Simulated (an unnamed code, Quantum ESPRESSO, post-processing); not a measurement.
# Ballistic transmission: 1 layers of LiF(001) between Al(100) leads, part 4 of 4

Aim: the zero-bias transmission with pwcond for this junction: 1 layers of LiF(001) between Al(100) leads.

Quantum ESPRESSO 7.5; plane-wave DFT, PBEsol, GBRV ultrasoft pseudopotentials; cross-check by the unnamed code with PAW datasets.

So far. Step 2 (Ground state): The run needed 25 iterations to bring the estimated error under 1e-07 Ry; the largest force on any atom, held or free, is 0.51 eV/Å. Step 3 (The open system): At no point does T exceed the number of channels.

### Step 5. Transmission with pwcond.x, with bdl = 6.464 Å in length

Level of this step: transmission by pwcond, lead and junction from one cell; plane-wave DFT, PBEsol, GBRV ultrasoft pseudopotentials (Quantum ESPRESSO).

Another try, with an input changed as a hurried user might.

File cond.bad.in:

```
&inputcond
  outdir = './out'
  prefixt = 'scf'
  tran_file = 'cond.bad.dat'
  bdl = 2.2627416998
  bds = 10.0955245393
  ikind = 1
  ewind = 4.0
  epsproj = 1e-05
  nz1 = 7
  energy0 = 0.4
  denergy = -0.4
/
15
  0.00000000 0.00000000 0.01562500
  0.00000000 0.12500000 0.06250000
  0.00000000 0.25000000 0.06250000
  0.00000000 0.37500000 0.06250000
  0.00000000 0.50000000 0.03125000
  0.12500000 0.12500000 0.06250000
  0.12500000 0.25000000 0.12500000
  0.12500000 0.37500000 0.12500000
  0.12500000 0.50000000 0.06250000
  0.25000000 0.25000000 0.06250000
  0.25000000 0.37500000 0.12500000
  0.25000000 0.50000000 0.06250000
  0.37500000 0.37500000 0.06250000
  0.37500000 0.50000000 0.06250000
  0.50000000 0.50000000 0.01562500
3
```

Started as:

```bash
> OMP_NUM_THREADS=1 mpirun -n 2 pwcond.x -in cond.bad.in > cond.bad.out
```

Numbers of over 12 decimals in the logs are rounded to 6 here.

What it wrote:

```text
[banner, memory and clock lines left out]
Program PWCOND v.7.5 starts
[citation notice left out]

[...]
./out/scf.save/

     IMPORTANT: XC functional enforced from input :
     Exchange-correlation= PBESOL
                           (   1   4  10   8   0   0   0)
     Any further DFT definition will be discarded
     Please, verify this is what you really want

     Reading collected, re-writing distributed wavefunctions

===== INPUT FILE containing all the regions =====

     GEOMETRY:

     lattice parameter (alat)  =       5.3984  a.u.
     the volume                =    1588.2709 (a.u.)^3
     the cross section         =      29.1427 (a.u.)^2
     l of the unit cell        =      10.0955 (alat)
     number of atoms/cell      =           15
     number of atomic types    =            3

     crystal axes: (cart. coord. in units of alat)
               a(1) = (  1.0000  0.0000  0.0000 )
               a(2) = (  0.0000  1.0000  0.0000 )
               a(3) = (  0.0000  0.0000 10.0955 )

   Cartesian axes

     site n.     atom                  positions (alat units)
          1        Al     tau(  1)=(  0.0000  0.0000 10.0955  )
          2        Al     tau(  2)=(  0.5000  0.5000  0.7071  )
          3        Al     tau(  3)=(  0.0000  0.0000  1.4142  )
          4        Al     tau(  4)=(  0.5000  0.5000  2.1213  )
          5        Al     tau(  5)=(  0.0000  0.0000  2.8284  )
          6        Al     tau(  6)=(  0.5000  0.5000  3.5355  )
          7        F      tau(  7)=(  0.5000  0.5000  4.3407  )
          8        Li     tau(  8)=(  0.0000  0.0000  4.3407  )
          9        Al     tau(  9)=(  0.5000  0.5000  5.1458  )
         10        Al     tau( 10)=(  0.0000  0.0000  5.8529  )
         11        Al     tau( 11)=(  0.5000  0.5000  6.5600  )
         12        Al     tau( 12)=(  0.0000  0.0000  7.2671  )
         13        Al     tau( 13)=(  0.5000  0.5000  7.9742  )
         14        Al     tau( 14)=(  0.0000  0.0000  8.6813  )
         15        Al     tau( 15)=(  0.5000  0.5000  9.3884  )

     nr1s                      =           24
     nr2s                      =           24
     nr3s                      =          225
     nr1sx                     =           24
     nr2sx                     =           24
     nr3sx                     =          225
     nr1                       =           25
     nr2                       =           25
     nr3                       =          250
     nr1x                      =           25
     nr2x                      =           25
     nr3x                      =          250

 _______________________________
  Radii of nonlocal spheres:

     type       ibeta     ang. mom.          radius (alat units)
       Al         1         0                    0.3554
       Al         2         1                    0.3554
       Al         3         2                    0.3554
       F          1         0                    0.2615
       F          2         0                    0.2615
       F          3         1                    0.2615
       F          4         1                    0.2615
       Li         1         0                    0.3735
       Li         2         0                    0.3735
       Li         3         0                    0.3735
       Li         4         1                    0.3735
       Li         5         1                    0.3735
----- General information -----

--- T calc. with identical leads (ikind=1) ---

     nrx                       =           24
     nry                       =           24
     nz1                       =            7

     energy0               =         4.0E-01
     denergy               =        -4.0E-01
     nenergy               =          3
     ecut2d                =         4.0E+01
     ewind                 =         4.0E+00
     epsproj               =         1.0E-05

     number of k_|| points=   15
                       cryst. coord.
        k(    1) = (   0.0000000   0.0000000), wk =   0.0156250
        k(    2) = (   0.0000000   0.1250000), wk =   0.0625000
[...]
k(   15) = (   0.5000000   0.5000000), wk =   0.0156250
----- Information about left/right lead -----

     nocros                   =            9
     noins                    =           18
     norb                     =           36
     norbf                    =          116
     nrz                      =           50

      iorb      type   ibeta   ang. mom.   m       position (alat)
        1        1       1        0        1   taunew(   1)=(  0.0000  0.0000  0.0000)
        2        1       2        1        1   taunew(   2)=(  0.0000  0.0000  0.0000)
[...]
36        1       3        2        5   taunew(  36)=(  0.5000  0.5000  2.1213)
    k slab    z(k)  z(k+1)     crossing(iorb=1,norb)
    1   0.0000 0.0453 0.0453   111111111000000000000000000000000000
    2   0.0453 0.0905 0.0453   111111111000000000000000000000000000
[...]
50   2.2175 2.2627 0.0453   000000000000000000000000000111111111
----- Information about scattering region -----

     noins                    =           98
     norb                     =          116
     norbf                    =          116
     nrz                      =          175

      iorb      type   ibeta   ang. mom.   m       position (alat)
        1        1       1        0        1   taunew(   1)=(  0.5000  0.5000 -0.1414)
        2        1       2        1        1   taunew(   2)=(  0.5000  0.5000 -0.1414)
[...]
116        1       3        2        5   taunew( 116)=(  0.0000  0.0000  7.8328)
 ngper, shell number =           97          16
 ngper, n2d =           97          55
---  E-Ef =    0.4000000  k =    0.0000000   0.0000000
---  ie =          1  ik =          1
 Nchannels of the left tip =            1
 Right moving states:
   k1(2pi/a)   k2(2pi/a)   E-Ef (eV)
  -0.2151578  -0.0000092   0.4000000
 Left moving states:
   k1(2pi/a)   k2(2pi/a)   E-Ef (eV)
   0.2151578  -0.0000092   0.4000000

 to transmit
 Band j to band i transmissions and reflections:
    j         i     |T_ij|^2    |R_ij|^2

    1 -->     1     0.14443     0.85557
   Total T_j, R_j =    0.14443  0.85557

E-Ef(ev), T(x2 spins) =    0.4000000   0.2888509
---  E-Ef =    0.0000000  k =    0.0000000   0.0000000
---  ie =          2  ik =          1
 Nchannels of the left tip =            1
 Right moving states:
   k1(2pi/a)   k2(2pi/a)   E-Ef (eV)
  -0.2521426  -0.0000100   0.0000000
 Left moving states:
   k1(2pi/a)   k2(2pi/a)   E-Ef (eV)
   0.2521426  -0.0000100   0.0000000

 to transmit
 Band j to band i transmissions and reflections:
    j         i     |T_ij|^2    |R_ij|^2

    1 -->     1     0.15041     0.84959
   Total T_j, R_j =    0.15041  0.84959

E-Ef(ev), T(x2 spins) =    0.0000000   0.3008274
---  E-Ef =   -0.4000000  k =    0.0000000   0.0000000
---  ie =          3  ik =          1
 Nchannels of the left tip =            1
 Right moving states:
   k1(2pi/a)   k2(2pi/a)   E-Ef (eV)
  -0.2900071  -0.0000107  -0.4000000
 Left moving states:
   k1(2pi/a)   k2(2pi/a)   E-Ef (eV)
   0.2900071  -0.0000107  -0.4000000

 to transmit
 Band j to band i transmissions and reflections:
    j         i     |T_ij|^2    |R_ij|^2

    1 -->     1     0.11987     0.88013
   Total T_j, R_j =    0.11987  0.88013

E-Ef(ev), T(x2 spins) =   -0.4000000   0.2397481
 ngper, shell number =           95          47
 ngper, n2d =           95          59
[... further energies and points left out ...]
---  E-Ef =    0.4000000  k =    0.5000000   0.5000000
---  ie =          1  ik =         15
 Nchannels of the left tip =            0
 Right moving states:
   k1(2pi/a)   k2(2pi/a)   E-Ef (eV)
 Left moving states:
   k1(2pi/a)   k2(2pi/a)   E-Ef (eV)

 to transmit
          E-Ef(ev), T =    0.4000000   0.0000000
---  E-Ef =    0.0000000  k =    0.5000000   0.5000000
---  ie =          2  ik =         15
 Nchannels of the left tip =            0
 Right moving states:
   k1(2pi/a)   k2(2pi/a)   E-Ef (eV)
 Left moving states:
   k1(2pi/a)   k2(2pi/a)   E-Ef (eV)

 to transmit
          E-Ef(ev), T =    0.0000000   0.0000000
---  E-Ef =   -0.4000000  k =    0.5000000   0.5000000
---  ie =          3  ik =         15
 Nchannels of the left tip =            2
 Right moving states:
   k1(2pi/a)   k2(2pi/a)   E-Ef (eV)
  -0.1232888   0.0000130  -0.4000000
  -0.1250971   0.0000141  -0.4000000
 Left moving states:
   k1(2pi/a)   k2(2pi/a)   E-Ef (eV)
   0.1232888   0.0000130  -0.4000000
   0.1250971   0.0000141  -0.4000000

 to transmit
 Band j to band i transmissions and reflections:
    j         i     |T_ij|^2    |R_ij|^2

    1 -->     1     0.00198     0.99802
    1 -->     2     0.00000     0.00000
   Total T_j, R_j =    0.00198  0.99802

    2 -->     1     0.00000     0.00000
    2 -->     2     0.01716     0.98284
   Total T_j, R_j =    0.01716  0.98284

E-Ef(ev), T(x2 spins) =   -0.4000000   0.0382801
   T_tot     0.40000      0.32739E+00
   T_tot     0.00000      0.17622E+00
   T_tot    -0.40000      0.21996E+00

[...]
```

The run finished, but its numbers are not taken as the system's. The fault: a lead boundary that cuts the period.

Beside the run it was changed from:

```
                                  quantity  this run  unchanged run  difference
 transmission at the Fermi level, one spin   0.08811         0.1583      -0.070
lead channels at the Fermi level, one spin     1.016          1.703       -0.69
```

Over all energies T moves by up to 0.070, at 0 eV, where the two runs count unlike lead channels.

The physical values in this table move by up to 44 %.

### Step 6. Cross-check with the unnamed code

As a check, the same structure is run in the unnamed code.

Level of this step: plane-wave DFT, PBEsol, unnamed-code PAW (unnamed code).

File input.yaml:

```yaml
crystal:
  lattice:
    - [2.856711396, 0.0, 0.0]
    - [0.0, 2.856711396, 0.0]
    - [0.0, 0.0, 28.84]
  atoms:
    - { symbol: Al, position: [0.0, 0.0, 0.0] }
    - { symbol: Al, position: [0.5, 0.5, 0.0700416089] }
    - { symbol: Al, position: [0.0, 0.0, 0.1400832178] }
    - { symbol: Al, position: [0.5, 0.5, 0.2101248266] }
    - { symbol: Al, position: [0.0, 0.0, 0.2801664355] }
    - { symbol: Al, position: [0.5, 0.5, 0.3502080444] }
    - { symbol: F, position: [0.5, 0.5, 0.4299583911] }
    - { symbol: Li, position: [0.0, 0.0, 0.4299583911] }
    - { symbol: Al, position: [0.5, 0.5, 0.5097087379] }
    - { symbol: Al, position: [0.0, 0.0, 0.5797503467] }
    - { symbol: Al, position: [0.5, 0.5, 0.6497919556] }
    - { symbol: Al, position: [0.0, 0.0, 0.7198335645] }
    - { symbol: Al, position: [0.5, 0.5, 0.7898751734] }
    - { symbol: Al, position: [0.0, 0.0, 0.8599167822] }
    - { symbol: Al, position: [0.5, 0.5, 0.9299583911] }
kpoints:
  mp_grid: { grid: [8, 8, 1] }
hamiltonian:
  xc: pbesol
scf:
  occupations: { method: fermi_dirac, width: 0.1 }
  convergence: { dr2_threshold: 1.0e-08 }
output:
  transmission: { leads: [[0, 2]], e_range: [-0.4, 0.4], de: 0.4, kmesh: [8, 8] }
  write_potential: true
  write_density: true
  volumetric_format: npy
```

Started as:

```bash
> dft run input.yaml --threads 2 --pin off --max-ram 4096MiB --backend cpu --events-out ev --progress --plain --runs-dir out
```

What it wrote:

```text
Engine: dft, aarch64-unknown-linux-gnu
Pseudopotentials: kind: paw
Pseudopotential: Al, paw, valence charge 3, recommended cutoff 420 eV (normal), Al.paw
Pseudopotential: F, paw, valence charge 7, recommended cutoff 420 eV (normal), F.paw
Pseudopotential: Li, paw, valence charge 3, recommended cutoff 420 eV (normal), Li.paw
Functional definition: PBEsol
  exchange = pbesol_x
  correlation = pbesol_c
Crystal: 15 atoms, lattice volume = 235.357 Å³
Basis set: ecut = 420 eV, 4621 PW (Γ)
Bands: 40, of which v1, the nominal top of the filled ones, is band 25 counted from 1 (24 counted from 0)
Symmetry: 16 space group operations
Space group: P4/mmm (ITA 123), of the structure as read, at distance tolerance 6.2e-5 Å
k-points: 15 of 64
Non-local potential: Al, projectors of the file, l = 0: 2, l = 1: 2, l = 2: 1
Non-local potential: F, projectors of the file, l = 0: 2, l = 1: 2, l = 2: 1
Non-local potential: Li, projectors of the file, l = 0: 3, l = 1: 2, l = 2: 1
PAW form: soft (Blöchl's): semilocal exchange-correlation on the pseudo side does not see the compensation charge
PAW frozen core: Al, regenerated for the run's functional, and the local potential with it (the file was generated under x = pbe(κ = 0.804, μ = 0.219515), c = pbe(β = 0.066725))
PAW frozen core: F, regenerated for the run's functional, and the local potential with it (the file was generated under x = pbe(κ = 0.804, μ = 0.219515), c = pbe(β = 0.066725))
PAW one-centre angular grid: Al, 110 points (default); XC on 64 Gauss nodes
PAW one-centre angular grid: F, 110 points (default); XC on 64 Gauss nodes
PAW one-centre angular grid: Li, 110 points (default); XC on 64 Gauss nodes
Initial density: superposition of atomic densities (neutral atoms: chi_scale 0, normalization atom), corrected by the library's trained network
Initial wavefunctions: pseudopotential atomic-orbital guess
Functional: x = pbesol(κ = 0.804, μ = 0.123457), c = pbesol(β = 0.046)
SCF iter   1: F=—  HF=-7824.210413 eV  |F-HF|=—  |Δ(HF+E_count)|=         —  Δρ=4.40e-3  dr2=2.56e0  ethr=1.77e-3  ⟨swp⟩=7.5  Hψ=3161  notcnv=0  defer=8
preconditioner: auto → Kerker (q_TF=auto, 2.100 Å⁻¹)  [metal: Δε(μ)=0.008 eV  Ē_g=7.663 eV  σ=0.100 eV  W_gap=0.02  n_scr=18 (ndim 8)  ℏωp=16.2 eV  f_vac=0.000  D(μ)=5.03/eV (n_scr^D=18)]
SCF iter   2: F=—  HF=-7824.179370 eV  |F-HF|=—  |Δ(HF+E_count)|=   3.10e-2  Δρ=1.85e-3  dr2=8.48e-1  ethr=1.77e-3  ⟨swp⟩=1.0  Hψ=720  notcnv=0  defer=8
SCF iter   3: F=—  HF=-7824.168820 eV  |F-HF|=—  |Δ(HF+E_count)|=   1.06e-2  Δρ=2.31e-3  dr2=1.61e-2  ethr=1.73e-3  ⟨swp⟩=1.0  Hψ=546  notcnv=0  defer=8
SCF iter   4: F=—  HF=-7824.166709 eV  |F-HF|=—  |Δ(HF+E_count)|=   2.11e-3  Δρ=4.10e-4  dr2=4.93e-3  ethr=3.28e-5  ⟨swp⟩=2.0  Hψ=800  notcnv=0  defer=15
SCF iter   5: F=—  HF=-7824.166000 eV  |F-HF|=—  |Δ(HF+E_count)|=   7.09e-4  Δρ=1.48e-4  dr2=8.58e-4  ethr=1.01e-5  ⟨swp⟩=1.3  Hψ=602  notcnv=0  defer=15
SCF iter   6: F=—  HF=-7824.165897 eV  |F-HF|=—  |Δ(HF+E_count)|=   1.04e-4  Δρ=4.67e-5  dr2=1.11e-4  ethr=1.75e-6  ⟨swp⟩=1.7  Hψ=598  notcnv=0  defer=15
SCF iter   7: F=—  HF=-7824.165897 eV  |F-HF|=—  |Δ(HF+E_count)|=   2.49e-7  Δρ=1.38e-5  dr2=7.47e-7  ethr=2.26e-7  ⟨swp⟩=1.0  Hψ=554  notcnv=0  defer=15
SCF iter   8: F=—  HF=-7824.165849 eV  |F-HF|=—  |Δ(HF+E_count)|=   4.78e-5  Δρ=3.13e-6  dr2=4.21e-8  ethr=1.52e-9  ⟨swp⟩=2.1  Hψ=937  notcnv=0  defer=15
SCF iter   9: F=—  HF=-7824.165849 eV  |F-HF|=—  |Δ(HF+E_count)|=   5.96e-9  Δρ=5.39e-7  dr2=1.18e-8  ethr=2.04e-11  ⟨swp⟩=9.1  Hψ=1874  notcnv=0
SCF iter  10: F=-7824.165849 eV  HF=-7824.165849 eV  |F-HF|=3.82e-11  |Δ(HF+E_count)|=  3.57e-10  Δρ=8.85e-8  dr2=5.19e-11  ethr=2.04e-11  ⟨swp⟩=2.0  Hψ=675  notcnv=0
SCF 1 converged in 10 iterations: F = -7824.165849 eV  dr2 = 5.19e-11
  greatest PAW one-centre occupation: 1.000 electrons in one spin orbital (limit 2), on the Li atom at site 7 (counted from 0), in its partial waves of l = 0
transmission: 55 of 540 steps passed
transmission: 108 of 540 steps passed
[...]
transmission: 540 of 540 steps passed
SCF converged after 10 iterations
Free energy (F): -7824.165849 eV
Harris-Foulkes:  -7824.165849 eV  (|F-HF|=3.82e-11)
Internal energy: -7823.996107 eV  (E = F + TS)
E sigma→0 (E₀):  -7824.080978 eV
Entropy (-TS):   -0.169742 eV (-11.316 meV/atom)
Fermi energy:    7.599263 eV
--- Per-component energies (eV) ---
  E_band       = 16.490111
  E_kinetic    = 524.689122
  E_local      = -2512.410976  (includes V_loc(G=0)·N_el)
  E_nonlocal   = 175.849319
  E_hartree    = 1223.339300
  E_xc         = -601.264183
  E_vxc        = -494.002023  (∫ρ·V_xc dr)
  E_paw        = -6124.251526  (= ΣΔE_a)
  E_vpaw       = -124.316096  (= ΣTr[D̂ρ^β])
  E_aug_tail   = 0.002063  (compensation charges beyond the density's cutoff)
  E_ewald      = -510.240476
  E_core_change = 0.291250  (= ΣΔE_core)
  E_smearing   = -0.169742  (= −TS)
  E_closure    = -0.000000  (closes the sum)
  Σ components = -7824.165849   (vs F -7824.165849, Δ=0.00e0)
--- Band table (eV; the first three rows and the last of 15) ---
  k-point 0: bands = [... 21 lower, 9.6036, 11.4538, 12.4077, 12.9142, 13.0689, 13.2638, 13.2638, 13.3010, ... 11 higher]
  k-point 1: bands = [... 21 lower, 9.7502, 9.7706, 9.9081, 10.2189, 10.4189, 10.8008, 11.2945, 11.6998, ... 11 higher]
  k-point 2: bands = [... 21 lower, 6.7784, 7.1325, 7.5048, 8.0159, 8.0872, 8.6174, 9.2660, 9.6107, ... 11 higher]
  k-point 14: bands = [... 21 lower, 6.4491, 6.4882, 6.7960, 6.8378, 6.9533, 6.9533, 7.1281, 7.2632, ... 11 higher]
--- Transmission ---
  basis      : 69 plane waves across, 36 finite elements along
  points     : 15, standing for a mesh of 8 x 8
  energies   : 3 from -0.400000 to 0.400000 eV about the Fermi level, 0.400000 eV apart; the leads are filled to 0.000000 eV, and channels, transmission and decay are at 0.000000 eV
  crystal 0  : Al2, at the sites [0, 2], period 4.0400 Å, over 26.26 Å; its Hamiltonian steps by up to 23.6 meV
    offset         : up to 0.0000 Å between an atom of the period and one for which it stands
    channels       : 1.703125e0 a spin
    conductance    : none, the energies end too early or step too widely for 300 K: set another output.transmission.e_range or a lower de, or, where they end at an eighth of basis.ecutwfc, a higher one
  junction   : crystal 0 to crystal 0, -1.71 to 23.09 Å
    transmission   : 1.343004e-1 a spin
    conductance    : none, the energies end too early or step too widely for 300 K: set another output.transmission.e_range or a lower de, or, where they end at an eighth of basis.ecutwfc, a higher one
```

Elapsed: 24 s, on 2 threads; peak memory 0.49 GiB.

Read from the output:

| Item | Value |
| --- | --- |
| free energy | -7824.1658 eV |
| energy at zero smearing | -7824.0810 eV |
| smearing term TS | 0.1697 eV |
| Fermi energy | 7.599 eV |
| symmetry operations | 16 |
| transmission at the Fermi level, one spin | 0.1343 |
| step of the lead's Hamiltonian over a period | 23.6 meV |

Per spin; mean over the k mesh across the current. Transmission, zone mean against energy, zero at the Fermi level:

```
energy (eV)  transmission, zone mean
     -0.400                   0.0870
      0.000                    0.134
      0.400                    0.100
```

Per spin; mean over the k mesh across the current. The open channels, zone mean by energy, zero at the Fermi level:

```
energy (eV)  open channels, zone mean
     -0.400                      1.64
      0.000                      1.70
      0.400                      1.86
```

The unnamed code finds T = 0.134 against pwcond's 0.158.

### Step 7. All levels side by side

All levels:

```
                   step  T at the Fermi level (per spin)  conductance (G0)  r.m.s. T(E) from the first  CPU time of the step (s)  peak memory (GiB)
                unnamed                           0.1343                 -                           0                     44.58              0.495
                 pwcond                           0.1583            0.1583                     0.01391                         -                  -
pwcond, changed setting                           0.1627            0.1627                     0.01647                         -                  -
```

Per spin; mean over the k mesh across the current. Table of transmission, zone mean by energy, zero at the Fermi level:

```
energy (eV)  unnamed  pwcond  pwcond, changed setting
     -0.400  0.0870  0.0871                   0.0872
      0.000   0.134   0.158                    0.163
      0.400   0.100   0.102                    0.102
```

### Step 8. A check by hand

The Landauer sum over the mesh, Σ w T = 0.1250 × 0.474 + 0.0625 × 0.285 + 0.0625 × 0.217 + … = 0.1583.

G = 0.158 × 77.48 µS = 12.3 µS a cell. Times the area of 8.161 Å², the resistance-area product is A/G = 6.65 fΩ m², the leads' contact resistance included.

Free electrons at 3 an atom (4 atoms in 65.9 Å³) have k_F = 1.753 1/Å and offer A k_F²/4π = 2.00 channels per spin; the lead has 1.70 on this mesh.

### Step 9. Results

| Quantity | Value |
| --- | --- |
| conductance from T at the Fermi level, a cell (G₀ = 2e²/h) | 0.158 G₀ |
| conductance per area | 150 S/μm² |
| lead channels per spin | 1.70 |
| the same conductance by the unnamed code | 0.134 G₀ |

In words: The junction conducts 0.158 G₀ a cell at the Fermi level (PBEsol, GBRV ultrasoft). At the Fermi level the junction passes 9.3 % of what the leads offer. At the Fermi level pwcond and the unnamed code differ by 18 %; unlike potentials, short leads and band edges at slightly different energies can each add to that; the cause was not traced. Points with over 2.5 times the mean carry 37 % of T, so the mean leans on few points, and the mesh was not tested. Over -0.4 to 0.4 eV, T lies between 0.087 and 0.16 per spin. The geometry is as built, not relaxed, and the leads are short. A semilocal barrier gap is too small, so real barriers mostly pass less.

[Logs are printed without paths, hosts, clocks, repeated set-up lines and the standing remarks that a program may print on its own settings, such as how far it seeks lower states.]

[Hosts, paths, dates, database ids (printed as entryN), source tags and the programs' standing remarks are cut or masked in the printed files.]

[Maps of the electrostatic potential energy from the unnamed code leave out the sawtooth potential of an applied field or a dipole correction, so their vacuum need not be flat; planar profiles and work functions include it.]
